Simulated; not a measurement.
# Cd2SbPSe6: complex band structure

Aim: relax a made-up compound, Cd2SbPSe6, and see how good a tunnel barrier it would be. It is built by putting Sb for part of the P in the CdPSe3 structure of space group R-3, with the volume rescaled by atomic radii. The parent structure comes from the Materials Project.

Main program and level: unnamed code; PBE DFT, plane waves, PAW files, in the first sound run; inputs show where later runs differ.

Report form: the programs' logs are mostly left out.

The structure was built from a prototype and need not be the compound's stable phase.

**1. Starting point**

The structure is trigonal, space group R3 (No. 146). The conventional cell has a = 6.665 Å, b = 6.665 Å, c = 21.374 Å, α = 90.00°, β = 90.00°, γ = 120.00°. Nearest to Cd lie 6 Se at 2.89 to 2.91 Å. P has 3 Se at 2.23 Å and 1 Sb at 2.30 Å nearest. Nearest to Sb lie 3 Se at 2.23 Å and 1 P at 2.30 Å. Nearest to Se lie 1 P at 2.23 Å and 2 Cd at 2.89 to 2.91 Å. Nearest to Se lie 1 Sb at 2.23 Å and 2 Cd at 2.89 to 2.91 Å. It derives from CdPSe3. Sb for part of the P in the CdPSe3 structure of space group R-3. Farther neighbours and most contacts between anions are not listed.

**2. Cell and atoms at rest**

The substituted atoms don't fit the parent's cell, so cell and atoms relax together. A small smearing keeps the run stable in case the gap closes on the way.

input.yaml

```yaml
crystal:
  lattice:
    - [3.3323289471, 1.9239210146, 7.1246413331]
    - [-3.3323289471, 1.9239210146, 7.1246413331]
    - [0.0, -3.8478420293, 7.1246413331]
  atoms:
    - { symbol: Cd, position: [0.16890866, 0.16890866, 0.16890866] }
    - { symbol: Cd, position: [0.83109134, 0.83109134, 0.83109134] }
    - { symbol: P, position: [0.44625017, 0.44625017, 0.44625017] }
    - { symbol: Sb, position: [0.55374983, 0.55374983, 0.55374983] }
    - { symbol: Se, position: [0.09940629, 0.40982453, 0.73792374] }
    - { symbol: Se, position: [0.40982453, 0.73792374, 0.09940629] }
    - { symbol: Se, position: [0.73792374, 0.09940629, 0.40982453] }
    - { symbol: Se, position: [0.90059371, 0.59017547, 0.26207626] }
    - { symbol: Se, position: [0.59017547, 0.26207626, 0.90059371] }
    - { symbol: Se, position: [0.26207626, 0.90059371, 0.59017547] }
kpoints:
  mp_grid: { grid: [4, 4, 4] }
scf:
  occupations: { method: gaussian, width: 0.03 }
hamiltonian:
  xc: pbe
output:
  forces: true
  stress: true
relax:
  f_tol: 0.02
  max_steps: 60
  cell: {}
```

Run with:

```console
$ dft run input.yaml --threads 2 --pin off --max-ram 4096MiB --backend cpu --events-out ev --progress --plain --runs-dir out
```

Run time: 98 s. Hardware: 2 threads of Intel Xeon Platinum 8375C at 2.90GHz (Ice Lake), shared host; peak memory 0.92 GiB.

Relaxation path:

```csv
step,energy less that of the first step (eV),largest force component (eV/Å),pressure (GPa),volume (Å³)
1,0.0000,5.4103,8.92,274.06
2,-2.1812,0.8417,1.16,284.01
3,-2.2955,0.3339,0.68,291.38
4,-2.3264,0.1113,0.20,291.91
5,-2.3177,0.4652,0.31,296.71
6,-2.3313,0.0356,0.03,294.81
7,-2.3346,0.0174,-0.01,301.30
8,-2.3347,0.0064,0.01,303.68
9*,-2.3390,0.0063,0.01,303.68
```

Relaxation steps marked * repeat the geometry before them on a plane-wave basis chosen anew for their cell, so energy and pressure can jump there. Relaxation step 5 was tried and not accepted.

Forces are held to the 3 operations that the run works with; a distortion that breaks them can't arise in this run.

```csv
"conventional cell, symmetrised",before,after,change
a (Å),6.665,6.743,+1.2 %
b (Å),6.665,6.743,+1.2 %
c (Å),21.374,23.136,+8.2 %
volume (Å³/atom),27.41,30.37,+10.8 %
```

The atoms that moved most (Å, as changes of fractional coordinates times the final cell):

```csv
atom,dx,dy,dz,length
Se8,0.151,0.246,-0.098,0.304
Se9,0.138,-0.253,-0.098,0.304
Se10,-0.288,0.008,-0.098,0.304
Se5,-0.007,0.012,0.112,0.113
Se7,-0.007,-0.012,0.112,0.113
Se6,0.014,0.000,0.112,0.113
Cd1,0.000,0.000,-0.056,0.056
Sb4,0.000,0.000,0.056,0.056
```

Final coordinates:

```cif
data_structure
_symmetry_space_group_name_H-M 'P 1'
_symmetry_Int_Tables_number 1
_cell_length_a 8.6388
_cell_length_b 8.6388
_cell_length_c 8.6388
_cell_angle_alpha 45.944
_cell_angle_beta 45.944
_cell_angle_gamma 45.944
_cell_volume 303.68
loop_
_atom_site_label
_atom_site_type_symbol
_atom_site_fract_x
_atom_site_fract_y
_atom_site_fract_z
_atom_site_occupancy
Cd1 Cd 0.16647 0.16647 0.16647 1
Cd2 Cd 0.82984 0.82984 0.82984 1
P3 P 0.44567 0.44567 0.44567 1
Sb4 Sb 0.55618 0.55618 0.55618 1
Se5 Se 0.10418 0.41671 0.74075 1
Se6 Se 0.41671 0.74075 0.10418 1
Se7 Se 0.74075 0.10418 0.41671 1
Se8 Se 0.93973 0.58467 0.21579 1
Se9 Se 0.58467 0.21579 0.93973 1
Se10 Se 0.21579 0.93973 0.58467 1
```

Numbers from this step:

| Item | Value |
| --- | --- |
| free energy | -56566.1342 eV |
| Fermi energy | 6.147 eV |
| pressure | 0.008571 GPa |

The largest force component on a free atom ends at 0.0063 eV/Å.

**3. The bulk crystal and its band edges**

The energy window and the wavevectors of the next steps follow from the band edges, so these are searched first, off the mesh as well.

input.yaml

```yaml
crystal:
  lattice:
    - [3.3715908047, 1.9465888587, 7.7118489876]
    - [-3.3715908047, 1.9465888587, 7.7118489876]
    - [0.0, -3.8931777174, 7.7118489876]
  atoms:
    - { symbol: Cd, position: [0.1664744437, 0.1664744437, 0.1664744437] }
    - { symbol: Cd, position: [0.829843232, 0.829843232, 0.829843232] }
    - { symbol: P, position: [0.445669423, 0.445669423, 0.445669423] }
    - { symbol: Sb, position: [0.5561754917, 0.5561754917, 0.5561754917] }
    - { symbol: Se, position: [0.1041799439, 0.4167143728, 0.740751817] }
    - { symbol: Se, position: [0.4167143728, 0.740751817, 0.1041799439] }
    - { symbol: Se, position: [0.740751817, 0.1041799439, 0.4167143728] }
    - { symbol: Se, position: [0.9397313474, 0.5846728395, 0.215787089] }
    - { symbol: Se, position: [0.5846728395, 0.215787089, 0.9397313474] }
    - { symbol: Se, position: [0.215787089, 0.9397313474, 0.5846728395] }
kpoints:
  mp_grid: { grid: [4, 4, 4] }
  band_path: { path: [VBM, CBM], npoints: 30 }
scf:
  occupations: { method: fixed }
hamiltonian:
  xc: pbe
output:
  eigenvalues: true
  write_potential: true
  write_density: true
  volumetric_format: npy
  elf: true
```

It took 91 s on 2 threads; peak memory 1.2 GiB.

This step gave:

```yaml
free_energy: -56566.1343 eV
fermi_energy: 5.700 eV
gap_on_the_k_mesh: 0.8944 eV
gap_on_path: 0.8277 eV, by band count; negative where bands overlap
direct_gap_on_path: 0.9066 eV
edge_places_on_path: 0, 0.6212 1/A along the path
```

The electronic bands at the labelled points (eV, zero at the Fermi level (highest filled level under fixed occupations); # counts the bands kept):

```csv
point,#25,#26,#27,#28,#29,#30,#31,#32
VBM,-0.64,-0.62,-0.54,0.07,1.29,2.12,2.42,2.51
halfway,-0.91,-0.49,-0.45,-0.15,1.70,2.12,2.76,2.98
CBM,-0.57,-0.57,-0.01,-0.01,0.89,1.60,3.04,3.30
```

ELF in the ac plane of the cell as run, not the conventional one, at fractional y = 0.417, with atoms of P and Se within 0.2 Å of it. It is the smooth field of the valence electrons, not physical close to the nuclei.

Ten even steps from '_' (0.00) to '@' (0.87), each cell a mean:
```
==::......__..::++####%%##++::____________::====
####==::..____::==**########++::________..==++##
%%%%%%**--..__..--++**######**==..______::++##%%
%%%%@@%%**--____::==**######**++--______::**%%%%
##++**%%%%**::__..::++**######**==::____..++%%@@
@@++::==####==..__..==++****##**==::______--%%@@
@@%%==::++##**--....--======++**++--..____..++@@
@@@@%%++==**##++--::----------==++==..______::##
##@@@@%%####%%%%##++++++==------====::..______::
::**%%@@%%##%%@@@@%%####**==----------..________
__..++########@@@@##**@@%%**==----------....____
____..--====++%%@@++..++@@%%**==----====--::::..
::______....::++##++____++@@##++----======++++==
**--..________::++**--__..####++------==++**####
%%##==..________::++**==--++##++::..::--++####%%
@@@@##==..________::++**######++::____::==##%%%%
@@@@@@##--__________::==******++--..__..--**%%@@
@@@@@@%%++..__________..--====--::..____..==##%%
%%@@@@%%**::____________............______::==##
**##%%##++::______________________________..::==
--==++++==..________________________________..::
..::::--::..____..::..________________________..
............__..--====::________________________
..........__..::==**##**==..________________....
```
Columns run along a (8.6 Å), rows up along c (8.6 Å). Atoms in or near the plane, at fractional coordinates: P at (0.45, 0.45), Se at (0.10, 0.74).

Electrostatic potential energy in the ac plane of the cell as run, not the conventional one, at fractional y = 0.417, with atoms of P and Se within 0.2 Å of it. With pseudopotentials it is smooth inside the atoms' cores, unlike the true potential.

Ten even steps from '_' (-21 eV) to '@' (11 eV), each cell a mean:
```
@@@@@@@@@@@@@@@@@@@@%%@@@@@@@@@@@@@@@@@@@@@@%%%%
##%%@@@@@@@@@@@@@@%%%%%%%%@@@@@@@@@@@@@@@@%%%%##
--++##%%@@@@@@@@@@%%%%####%%@@@@@@@@@@@@@@%%##==
::::--**%%@@@@@@@@%%%%######%%@@@@@@@@@@@@@@##::
::++==--**%%@@@@@@%%%%######%%%%@@@@@@@@@@@@%%--
::++**==::**@@@@@@%%%%##****##%%@@@@@@@@@@@@@@**
++--++**----##%%@@%%%%**==--++##%%@@@@@@@@@@@@%%
%%==--====..++%%%%%%%%**--..::==**%%@@@@@@@@@@@@
@@%%++--::..==**####%%##++::__..==##%%@@@@@@@@@@
@@@@%%**==--++++==--++##**--..__::++##@@@@@@@@@@
@@@@@@@@%%####++..____--****--::..--##%%@@@@@@@@
@@@@@@@@@@@@%%**..______--****++--==**%%%%@@@@@@
@@@@@@@@@@@@@@%%==________--####****##%%%%@@@@@@
@@@@@@@@@@@@@@@@##--________++%%%%%%%%%%%%%%%%@@
%%@@@@@@@@@@@@@@%%##--______--##%%%%%%%%%%%%####
##%%@@@@@@@@@@@@@@%%##==....==##%%@@@@@@%%%%****
++##%%@@@@@@@@@@@@@@@@%%**++**##%%@@@@@@@@%%##++
++++##@@@@@@@@@@@@@@@@@@%%%%%%%%%%@@@@@@@@@@%%**
##**##%%@@@@@@@@@@@@@@@@@@@@@@@@@@@@@@@@@@@@@@%%
%%####%%@@@@@@@@@@@@@@@@@@@@@@@@@@@@@@@@@@@@@@%%
%%%%%%%%@@@@@@@@@@@@@@@@@@@@@@@@@@@@@@@@@@@@@@@@
%%%%%%%%@@@@@@@@@@@@@@@@@@@@@@@@@@@@@@@@@@@@@@@@
%%%%%%%%@@@@@@@@@@@@@@@@@@@@@@@@@@@@@@@@@@@@@@@@
@@%%%%%%@@@@@@@@@@@@@@@@@@@@@@@@@@@@@@@@@@@@@@@@
```
Columns run along a (8.6 Å; values clipped at the 3rd and 97th percentile), rows up along c (8.6 Å). Atoms in or near the plane, at fractional coordinates: P at (0.45, 0.45), Se at (0.10, 0.74).

Valence density in the ac plane of the cell as run, not the conventional one, at fractional y = 0.417, with atoms of P and Se within 0.2 Å of it. It is the smooth field of the valence electrons, not physical close to the nuclei.

Values in e/Å³, 13 rows by 16 columns, each cell a mean:
```
 0  0  0  0  0  0  0  0  0  0  0  0  0  0  0  0
 1  1  0  0  0  0  0  0  0  0  0  0  0  0  0  1
 5 13  3  0  0  0  0  0  0  0  0  0  0  0  0  1
 2 18 18  2  0  0  0  0  1  1  0  0  0  0  0  0
 0  1  3  2  1  0  0  0  1  1  1  0  0  0  0  0
 0  0  0  0  1  1  1  1  0  1  1  0  0  0  0  0
 0  0  0  0  0  1  0  0  1  0  0  0  0  0  0  0
 0  0  0  0  0  0  0  0  0  0  0  0  0  0  0  0
 0  0  0  0  0  0  0  0  1  0  0  0  0  0  0  0
 1  0  0  0  0  0  0  0  0  0  0  0  0  0  0  0
 0  0  0  0  0  0  0  0  0  0  0  0  0  0  0  0
 0  0  0  0  0  0  0  0  0  0  0  0  0  0  0  0
 0  0  0  0  0  0  0  0  0  0  0  0  0  0  0  0
```
Columns run along a (8.6 Å), rows up along c (8.6 Å). Atoms in or near the plane, at fractional coordinates: P at (0.45, 0.45), Se at (0.10, 0.74).

The searched edges give 0.828 eV, under the 0.894 eV of the mesh, which misses an edge.

**4. Complex bands**

This step: PBE DFT, plane waves, PAW files; complex bands by layer matching along the plane's normal.

The same crystal is laid in a cell whose first two vectors span the (001) plane (indices of the standard conventional cell, whose axes can be ordered otherwise than in the bulk input). At fixed energy and wavevector in the plane the solver finds all kz, real and complex. A few wavevectors are listed, (0, 0) and (0.3333, -0.3333) in units of the plane's reciprocal vectors; the slowest state needn't be among them.

input.yaml

```yaml
crystal:
  lattice:
    - [6.743181609, 0.0, 0.0]
    - [3.371590805, 5.839766576, 0.0]
    - [3.371590805, -1.946588859, 7.711848988]
  atoms:
    - { symbol: Cd, position: [0.3329488874, 0.8335255563, 0.5005766689] }
    - { symbol: Cd, position: [0.659686464, 0.170156768, 0.510470304] }
    - { symbol: P, position: [0.891338846, 0.554330577, 0.662991731] }
    - { symbol: Sb, position: [0.1123509834, 0.4438245083, 0.3314735249] }
    - { symbol: Se, position: [0.5208943167, 0.5832856272, 0.7383538663] }
    - { symbol: Se, position: [0.1574661898, 0.259248183, 0.7383538663] }
    - { symbol: Se, position: [0.8449317609, 0.8958200561, 0.7383538663] }
    - { symbol: Se, position: [0.5244041869, 0.4153271605, 0.2598087241] }
    - { symbol: Se, position: [0.8004599285, 0.784212911, 0.2598087241] }
    - { symbol: Se, position: [0.1555184364, 0.0602686526, 0.2598087241] }
kpoints:
  mp_grid: { grid: [6, 6, 6] }
scf:
  occupations: { method: fixed }
hamiltonian:
  xc: pbe
output:
  eigenvalues: true
  transmission:
    leads: [[0, 0]]
    kpoints: [[0.0, 0.0], [0.3333, -0.3333]]
    e_range: [-1.0, 1.83]
    de: 0.05
```

It took 2 min on 2 threads; peak memory 1.5 GiB.

Numbers from this step:

```yaml
free_energy: -56566.1407 eV
fermi_energy: 5.765 eV
gap_on_the_k_mesh: 0.8287 eV
level_to_which_the_leads_are_filled: 0.4143 eV from the Fermi level
decay_constant_at_the_filling_level_zone_centre: 0.2260 Å⁻¹
decay_constant_at_the_filling_level_slowest_listed_point: 0.226 Å⁻¹
```

K parallel (0, 0); values up to 1.5 1/Å, a degenerate pair printed once or twice; energies at which all values exceed this have no row. Table of Im kz of the slowest decaying states by energy, zero at the highest filled level on the SCF mesh:

```csv
energy (eV),decay 1 (Å⁻¹),decay 2 (Å⁻¹),decay 3 (Å⁻¹),decay 4 (Å⁻¹)
-1.000,0.206,0.369,0.452,0.463
-0.800,0.238,0.266,0.290,0.377
-0.600,0.0816,0.256,0.381,0.460
-0.400,0.266,0.267,0.384,0.468
-0.200,0.268,0.294,0.377,0.385
0.000,0.248,0.263,0.335,0.384
0.200,0.250,0.347,0.371,0.382
0.400,0.226,0.377,0.379,0.391
0.600,0.183,0.371,0.395,0.404
0.800,0.0735,0.361,0.404,0.412
1.000,0.346,0.406,0.408,0.417
1.200,0.177,0.320,0.374,0.408
1.400,0.260,0.323,0.406,0.419
1.600,0.370,0.401,0.416,0.758
1.800,0.367,0.393,0.411,0.677
```

K parallel (0.3333, -0.3333); values up to 1.5 1/Å, a degenerate pair printed once or twice; energies at which all values exceed this have no row. Table of Im kz of the slowest decaying states by energy, zero at the highest filled level on the SCF mesh:

```csv
energy (eV),decay 1 (Å⁻¹),decay 2 (Å⁻¹),decay 3 (Å⁻¹),decay 4 (Å⁻¹)
-1.00,0.101,0.102,0.102,0.430
-0.90,0.432,0.432,0.432,0.558
-0.80,0.436,0.436,0.436,0.522
-0.65,0.0325,0.0325,0.0325,0.412
-0.55,0.0742,0.0742,0.0744,0.424
-0.45,0.165,0.165,0.165,0.426
-0.35,0.213,0.214,0.214,0.425
-0.20,0.262,0.262,0.262,0.423
-0.10,0.284,0.284,0.284,0.419
0.00,0.148,0.151,0.152,0.311
0.10,0.317,0.317,0.317,0.423
0.25,0.332,0.332,0.418,0.418
0.35,0.339,0.339,0.415,0.415
0.45,0.344,0.344,0.413,0.413
0.55,0.346,0.346,0.410,0.410
0.70,0.346,0.346,0.346,0.405
0.80,0.342,0.342,0.402,0.402
0.90,0.335,0.335,0.398,0.399
1.00,0.322,0.322,0.322,0.396
1.15,0.275,0.275,0.275,0.393
1.25,0.238,0.238,0.392,0.392
1.35,0.302,0.302,0.393,0.393
1.45,0.328,0.328,0.328,0.397
1.60,0.348,0.348,0.348,0.404
1.70,0.341,0.341,0.341,0.366
1.80,0.328,0.328,0.333,0.333
```

At the listed wavevectors the last open channel is at -0.60 eV and the next at +0.85 eV on the grid, wider than the gap, since narrow bands can fall between grid energies. At +0.40 eV, the grid energy nearest the filling level (the middle of the gap on the SCF mesh), the slowest state at the listed wavevectors decays with κ = 0.226 Å⁻¹, its amplitude falling by e over 4.4 Å. Through 1 nm of this crystal that state's transmission falls by exp(−2 × 0.226 Å⁻¹ × 10 Å) = 0.011.

**5. Decay over the two-dimensional zone**

The listed points could miss the slowest state, so one energy near mid-gap is solved on a mesh of 8×8.

input.yaml: that of step 4 with these lines changed.

```diff
@@ -24,6 +24,2 @@
   eigenvalues: true
-  transmission:
-    leads: [[0, 0]]
-    kpoints: [[0.0, 0.0], [0.3333, -0.3333]]
-    e_range: [-1.0, 1.83]
-    de: 0.05
+  transmission: { leads: [[0, 0]], kmesh: [8, 8], e_range: [0.41, 0.42], de: 0.05 }
```

Elapsed: 76 s, on 2 threads; peak memory 2 GiB.

Numbers from this step:

```yaml
least_decay_constant_on_the_mesh: 0.2244 Å⁻¹
```

Slowest decay constant (1/Å; 0 where a channel is open) over k1 and k2. At 0.4100 eV from the Fermi level.

Ten even steps from '0' (0.224) to '9' (0.367):
```
87798888
87889898
98887788
88970798
98877888
88989887
88888977
89888889
```
Columns: k1 (b1) from -0.5 to 0.375; rows upwards: k2 (b2) from -0.5 to 0.375.

The least value on the mesh is 0.224 Å⁻¹ at +0.41 eV. At that energy the listed points give about 0.224 Å⁻¹ by interpolation, so the mesh holds no clearly slower state.

[end of part 1 of 2]

[Logs are printed without paths, hosts, clocks, repeated set-up lines and the standing remarks that a program may print on its own settings, such as how far it seeks lower states.]

[Hosts, paths, dates, database ids (printed as entryN), source tags and the programs' standing remarks are cut or masked in the printed files.]
